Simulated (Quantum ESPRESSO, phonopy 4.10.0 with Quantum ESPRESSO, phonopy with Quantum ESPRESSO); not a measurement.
# MoS2, 1 layer: zone-centre modes from displaced atoms

Is this structure of MoS2, 1 layer stable at the zone centre?

Main program and level: Quantum ESPRESSO 7.5; DFT PBEsol+D3(BJ), plane waves, GBRV ultrasoft pseudopotentials (first level).

This is a report of a sequence of runs, with most program output left out.

## (1) The structure

The cell holds 3 atoms: 1 Mo and 2 S. Its edges and angles: a = 3.160 Å, b = 3.160 Å, c = 18.140 Å, α = 90.0°, β = 90.0°, γ = 120.0°. Vacuum lies along c.

Coordinates:

```
Mo S
1.0
     1.58000   -2.73664    0.00000
     1.58000    2.73664    0.00000
     0.00000    0.00000   18.14000
Mo S
1 2
Cartesian
  1.5800 0.9122 9.0700
  1.5800 -0.9122 10.6400
  1.5800 -0.9122 7.5000
```

## (2) The level's own cell, Quantum ESPRESSO PBEsol+D3(BJ)

A level has its own equilibrium cell, which is sought here; levels that aren't relaxed below take the first one's cell. Plane waves with GBRV ultrasoft potentials: the basis doesn't move with the atoms and converges with the cutoff.

File relax.py:

```python
import os
import numpy as np
from ase.io import read, write
from ase.calculators.espresso import Espresso, EspressoProfile
from ase.constraints import FixSymmetry
from ase.optimize import BFGS
from ase.filters import FrechetCellFilter

def calculator(label):
    return Espresso(profile=EspressoProfile(command='mpirun -n 8 pw.x -nk 8', pseudo_dir=os.path.abspath('pseudo')), directory=label,
                    pseudopotentials={'Mo': 'Mo.upf', 'S': 'S.upf'}, kpts=(9, 9, 1),
                    input_data=dict(ecutwfc=54.0, ecutrho=324.0, occupations='smearing', smearing='gaussian', degauss=0.002, conv_thr=1e-10,
                                    mixing_beta=0.7, electron_maxstep=200, tprnfor=True, tstress=True, vdw_corr='dft-d3', dftd3_version=4))

atoms = read('POSCAR')
atoms.set_constraint(FixSymmetry(atoms, symprec=1e-3))
atoms.calc = calculator('relax')
opt = BFGS(FrechetCellFilter(atoms, mask=[1, 1, 0, 0, 0, 1]), trajectory='relax.traj')
if not opt.run(fmax=0.002, steps=80):
    raise RuntimeError('relaxation not converged')
print('cell', atoms.cell.cellpar().round(4), 'volume per atom', round(atoms.get_volume() / len(atoms), 4))
```

File POSCAR:

```
Mo S 
 1.0000000000000000
     1.5800000000000001   -2.7366402759588260    0.0000000000000000
     1.5800000000000001    2.7366402759588260    0.0000000000000000
     0.0000000000000000    0.0000000000000000   18.1400000000000006
 Mo  S  
   1   2
Direct
  0.3333333333333332  0.6666666666666665  0.5000000000000000
  0.6666666666666665  0.3333333333333333  0.5865490628445424
  0.6666666666666665  0.3333333333333333  0.4134509371554576
```

On the command line:

```console
$ python relax.py
```

Elapsed: 1.8 min, on 8 MPI ranks of Arm Neoverse N1, shared host.

Relaxation path:

| step | energy less that of the first step (eV) | largest force (eV/Å) | volume (Å³) |
| --- | --- | --- | --- |
| 1 | 0.0000 | 0.4239 | 156.87 |
| 2 | -0.0125 | 0.2557 | 156.01 |
| 3 | -0.0247 | 0.1418 | 153.80 |
| 4 | -0.0254 | 0.1169 | 153.65 |
| 5 | -0.0272 | 0.0017 | 152.56 |

| cell as run | before | after | change |
| --- | --- | --- | --- |
| a (Å) | 3.160 | 3.116 | -1.4 % |
| b (Å) | 3.160 | 3.116 | -1.4 % |

Final coordinates:

```
Mo S
1.0
     1.55816   -2.69882    0.00000
     1.55816    2.69882    0.00000
     0.00000    0.00000   18.14000
Mo S
1 2
Cartesian
  1.5582 0.8996 9.0700
  1.5582 -0.8996 10.6327
  1.5582 -0.8996 7.5073
```

Worked out from the results:

```yaml
area_per_atom: 2.803 Å²
```

The cutoff is raised for this step, since the stress converges more slowly than the forces and a low one would shrink the cell.

## (3) Displaced cells, Quantum ESPRESSO PBEsol+D3(BJ) (own cell)

At the zone centre all cells move alike, so single atoms of the unit cell are moved, by 0.02 Å along the few directions that symmetry leaves unlike.

File forces.py:

```python
import os
import numpy as np
from ase.io import read, write
from ase.calculators.espresso import Espresso, EspressoProfile
from glob import glob

def calculator(label):
    return Espresso(profile=EspressoProfile(command='mpirun -n 8 pw.x -nk 8', pseudo_dir=os.path.abspath('pseudo')), directory=label,
                    pseudopotentials={'Mo': 'Mo.upf', 'S': 'S.upf'}, kpts=(9, 9, 1),
                    input_data=dict(ecutwfc=40.0, ecutrho=240.0, occupations='smearing', smearing='gaussian', degauss=0.002, conv_thr=1e-10,
                                    mixing_beta=0.7, electron_maxstep=200, tprnfor=True, tstress=False, vdw_corr='dft-d3', dftd3_version=4))

forces = []
for name in sorted(glob('POSCAR-*')):
    atoms = read(name, format='vasp')
    atoms.calc = calculator(name.replace('POSCAR', 'disp'))
    forces.append(atoms.get_forces())
    print(name, 'energy', round(atoms.get_potential_energy(), 6), 'eV  largest force', round(float(abs(forces[-1]).max()), 5), 'eV/A', flush=True)
np.save('forces.npy', np.array(forces))
```

File POSCAR:

```
Mo S 
 1.0000000000000000
     1.5581645844821999   -2.6988202268776185    0.0000000000000000
     1.5581645844821999    2.6988202268776185    0.0000000000000000
     0.0000000000000000    0.0000000000000000   18.1400000000000006
 Mo  S  
   1   2
Direct
  0.3333333333333334  0.6666666666666667  0.5000000000000000
  0.6666666666666667  0.3333333333333334  0.5861492000000000
  0.6666666666666667  0.3333333333333334  0.4138508000000000
```

File displace.py:

```python
import phonopy
from phonopy.interface.calculator import read_crystal_structure, write_supercells_with_displacements

cell, info = read_crystal_structure('POSCAR', interface_mode='vasp')
ph = phonopy.Phonopy(cell, supercell_matrix=[1, 1, 1], primitive_matrix='P')
ph.generate_displacements(distance=0.02, is_diagonal=False)
write_supercells_with_displacements('vasp', ph.supercell, ph.supercells_with_displacements)
ph.save('phonopy_disp.yaml')
print(len(ph.supercells_with_displacements), 'displaced supercells of', len(ph.supercell), 'atoms')
```

On the command line:

```console
$ python displace.py
$ python forces.py
```

It took 77 s on 8 MPI ranks; 10 min of CPU time.

The largest force components lie between 0.19 and 0.65 eV/Å. The forces are taken at 40 Ry, well under the cutoff of the relaxation, so they carry a larger basis error.

## (4) From forces to phonons, Quantum ESPRESSO PBEsol+D3(BJ) (own cell)

Forces over shifts give the constants, symmetry fills in the rest, and the drift of the forces is removed so that the acoustic modes vanish at Γ.

File phonons.py:

```python
import numpy as np
import phonopy

ph = phonopy.load('phonopy_disp.yaml', produce_fc=False, is_nac=False)
f = np.load('forces.npy')
ph.forces = f - f.mean(axis=1, keepdims=True)
ph.produce_force_constants()
ph.symmetrize_force_constants()
ph.run_qpoints([[0, 0, 0]])
print('THz', np.round(ph.qpoints.frequencies[0], 3))
ph.set_irreps([0, 0, 0], degeneracy_tolerance=0.05)
ph.show_irreps()
```

On the command line:

```console
$ python phonons.py
```

Worked out from the results:

```
highest optical zone-centre mode (no LO-TO term) : 477.8 cm⁻¹
lowest optical zone-centre mode                  : 289.1 cm⁻¹
```

No LO-TO term; unit eigenvectors of the mass-weighted matrix. The modes at Γ (shares of kinetic energy by element, %):

| mode | frequency (cm⁻¹) | Mo % | S % |
| --- | --- | --- | --- |
| 1 | 0.0 | 60 | 40 |
| 2 | 0.0 | 60 | 40 |
| 3 | 0.0 | 60 | 40 |
| 4 | 289.1 | 0 | 100 |
| 5 | 289.1 | 0 | 100 |
| 6 | 391.5 | 40 | 60 |
| 7 | 391.5 | 40 | 60 |
| 8 | 409.8 | 0 | 100 |
| 9 | 477.8 | 40 | 60 |

Displacements in mode 4 (289.1 cm⁻¹), the largest set to 1:
```
Mo1  0.00  0.00  0.00
S2   0.37  1.00  0.00
S3  -0.37 -1.00  0.00
```

Displacements in mode 8 (409.8 cm⁻¹), the largest set to 1:
```
Mo1  0.00  0.00  0.00
S2   0.00  0.00 -1.00
S3   0.00  0.00  1.00
```

The lowest optical mode at Γ lies at 289 cm⁻¹.

## (5) The level's own cell, Quantum ESPRESSO PBEsol+D2

The potential files stay those of the level before.

This step: DFT PBEsol+D2, plane waves, GBRV ultrasoft pseudopotentials (Quantum ESPRESSO 7.5).

relax.py, as its differences from that of step 2:

```diff
@@ -12,3 +12,3 @@
                     input_data=dict(ecutwfc=54.0, ecutrho=324.0, occupations='smearing', smearing='gaussian', degauss=0.002, conv_thr=1e-10,
-                                    mixing_beta=0.7, electron_maxstep=200, tprnfor=True, tstress=True, vdw_corr='dft-d3', dftd3_version=4))
+                                    mixing_beta=0.7, electron_maxstep=200, tprnfor=True, tstress=True, vdw_corr='grimme-d2'))
```

POSCAR is that of step 3.

On the command line:

```console
$ python relax.py
```

It took 2.2 min on 8 MPI ranks.

The steps of the relaxation:

| step | energy less that of the first step (eV) | largest force (eV/Å) | volume (Å³) |
| --- | --- | --- | --- |
| 1 | 0.0000 | 0.0086 | 152.56 |
| 2 | -0.0021 | 0.0223 | 152.97 |
| 3 | -0.0068 | 0.1199 | 154.89 |
| 4 | -0.0073 | 0.0982 | 155.11 |
| 5 | -0.0078 | 0.0116 | 155.45 |
| 6 | -0.0078 | 0.0011 | 155.40 |

| cell as run | before | after | change |
| --- | --- | --- | --- |
| a (Å) | 3.116 | 3.145 | +0.9 % |
| b (Å) | 3.116 | 3.145 | +0.9 % |

The relaxed structure:

```
Mo S
1.0
     1.57259   -2.72380    0.00000
     1.57259    2.72380    0.00000
     0.00000    0.00000   18.14000
Mo S
1 2
Direct
  0.33333 0.66667 0.50000
  0.66667 0.33333 0.58563
  0.66667 0.33333 0.41437
```

Numbers from this step:

| Property | Result |
| --- | --- |
| area per atom | 2.856 Å² |

The cutoff is raised for this step, since the stress converges more slowly than the forces and a low one would shrink the cell.

## (6) Forces on displaced atoms, Quantum ESPRESSO PBEsol+D2 (own cell)

forces.py, as its differences from that of step 3:

```diff
@@ -10,3 +10,3 @@
                     input_data=dict(ecutwfc=40.0, ecutrho=240.0, occupations='smearing', smearing='gaussian', degauss=0.002, conv_thr=1e-10,
-                                    mixing_beta=0.7, electron_maxstep=200, tprnfor=True, tstress=False, vdw_corr='dft-d3', dftd3_version=4))
+                                    mixing_beta=0.7, electron_maxstep=200, tprnfor=True, tstress=False, vdw_corr='grimme-d2'))
```

File POSCAR:

```
Mo S 
 1.0000000000000000
     1.5725877800921069   -2.7238019344814823    0.0000000000000000
     1.5725877800921073    2.7238019344814828    0.0000000000000000
     0.0000000000000000    0.0000000000000000   18.1400000000000006
 Mo  S  
   1   2
Direct
  0.3333333333333333  0.6666666666666666  0.5000000000000000
  0.6666666666666666  0.3333333333333333  0.5856279000000000
  0.6666666666666666  0.3333333333333333  0.4143721000000000
```

displace.py is that of step 3.

On the command line:

```console
$ python displace.py
$ python forces.py
```

It took 78 s on 8 MPI ranks; 10 min of CPU time.

The largest force components lie between 0.18 and 0.63 eV/Å. The forces are taken at 40 Ry, well under the cutoff of the relaxation, so they carry a larger basis error.

## (7) Force constants by phonopy, Quantum ESPRESSO PBEsol+D2 (own cell)

phonons.py is that of step 4.

On the command line:

```console
$ python phonons.py
```

Numbers from this step:

```
highest optical zone-centre mode (no LO-TO term) : 473.1 cm⁻¹
lowest optical zone-centre mode                  : 284.6 cm⁻¹
```

No LO-TO term; unit eigenvectors of the mass-weighted matrix. The modes at Γ (shares of kinetic energy by element, %):

| mode | frequency (cm⁻¹) | Mo % | S % |
| --- | --- | --- | --- |
| 1 | 0.0 | 60 | 40 |
| 2 | 0.0 | 60 | 40 |
| 3 | 0.0 | 60 | 40 |
| 4 | 284.6 | 0 | 100 |
| 5 | 284.6 | 0 | 100 |
| 6 | 385.5 | 40 | 60 |
| 7 | 385.5 | 40 | 60 |
| 8 | 406.3 | 0 | 100 |
| 9 | 473.1 | 40 | 60 |

The highest optical mode goes from 478 cm⁻¹ in the first level to 473 cm⁻¹, in a cell 1.9 % larger, which alone would push it that way.

## (8) Side by side: Quantum ESPRESSO PBEsol+D3(BJ) GBRV ultrasoft 40 (own cell) and Quantum ESPRESSO PBEsol+D2 GBRV ultrasoft 40 (own cell)

Modes are matched by rank at each shared wavevector, so modes of unlike symmetry can be paired where their order differs.

Numbers from this step:

* root-mean-square difference: 4.99 cm⁻¹
* largest difference: 6.03 cm⁻¹

Mode numbers are those of the first run; the acoustic modes at Γ are left out. Frequencies side by side, by row:

| q (reciprocal lattice) | mode | Quantum ESPRESSO PBEsol+D3(BJ) GBRV ultrasoft 40 (own cell) (cm⁻¹) | Quantum ESPRESSO PBEsol+D2 GBRV ultrasoft 40 (own cell) (cm⁻¹) |
| --- | --- | --- | --- |
| 0 0 0 | 4 | 289.1 | 284.6 |
| 0 0 0 | 5 | 289.1 | 284.6 |
| 0 0 0 | 6 | 391.5 | 385.5 |
| 0 0 0 | 7 | 391.5 | 385.5 |
| 0 0 0 | 8 | 409.8 | 406.3 |
| 0 0 0 | 9 | 477.8 | 473.1 |

The largest difference on the solved modes is 6.0 cm⁻¹, 1.3 % of the first level's highest frequency, between 391 and 385 cm⁻¹ as paired by rank.

## (9) All levels side by side

Results and cost are set side by side.

Optical modes at the zone centre, no LO-TO term; the CPU times of displaced-cell rows hold their relaxation where they had one. Levels:

| level | volume (Å³/atom) | highest (cm⁻¹) | median (cm⁻¹) | lowest optical (cm⁻¹) | imaginary modes | CPU time (s) |
| --- | --- | --- | --- | --- | --- | --- |
| Quantum ESPRESSO PBEsol+D3(BJ) GBRV ultrasoft 40 (own cell) | 50.85 | 477.8 | 391.5 | 289.1 | 0 | 1473 |
| Quantum ESPRESSO PBEsol+D2 GBRV ultrasoft 40 (own cell) | 51.8 | 473.1 | 385.5 | 284.6 | 0 | 1661 |

The highest mode spans 473.1 to 477.8 cm⁻¹ over the rows.

## (10) Summary of results

| Item | Value |
| --- | --- |
| space group after relaxation | P-6m2 |
| highest and lowest optical mode, Quantum ESPRESSO PBEsol+D3(BJ) GBRV ultrasoft 40 (own cell) | 478 and 289 cm⁻¹ |
| highest and lowest optical mode, Quantum ESPRESSO PBEsol+D2 GBRV ultrasoft 40 (own cell) | 473 and 285 cm⁻¹ |
| highest optical zone-centre mode (no LO-TO term) (first level) | 477.8 cm⁻¹ |

In words: With Quantum ESPRESSO PBEsol+D3(BJ) the optical modes of MoS2 at the zone centre run from 289 to 478 cm⁻¹, so it is stable at Γ. Each in its own relaxed cell, Quantum ESPRESSO PBEsol+D2 GBRV ultrasoft 40 misses Quantum ESPRESSO PBEsol+D3(BJ) GBRV ultrasoft 40 by 1.0 % of its highest frequency (root mean square). Where modes are paired by rank, a crossing of modes can hide larger changes than these shares show. No row of the table has an imaginary mode at the zone centre; other wavevectors were not solved. These are harmonic frequencies at zero temperature: anharmonic shifts and linewidths and thermal expansion are left out. The sheet is repeated along c with vacuum between and no cut of the Coulomb interaction. The cell holds a single layer. Volumes include the vacuum, so their changes are changes of area.

[Host names and launcher messages were left out of these logs when they were recorded.]

[Logs are printed without paths, hosts, clocks, repeated set-up lines and the standing remarks that a program may print on its own settings, such as how far it seeks lower states.]

[Hosts, paths, dates, database ids (printed as entryN), source tags and the programs' standing remarks are cut or masked in the printed files.]
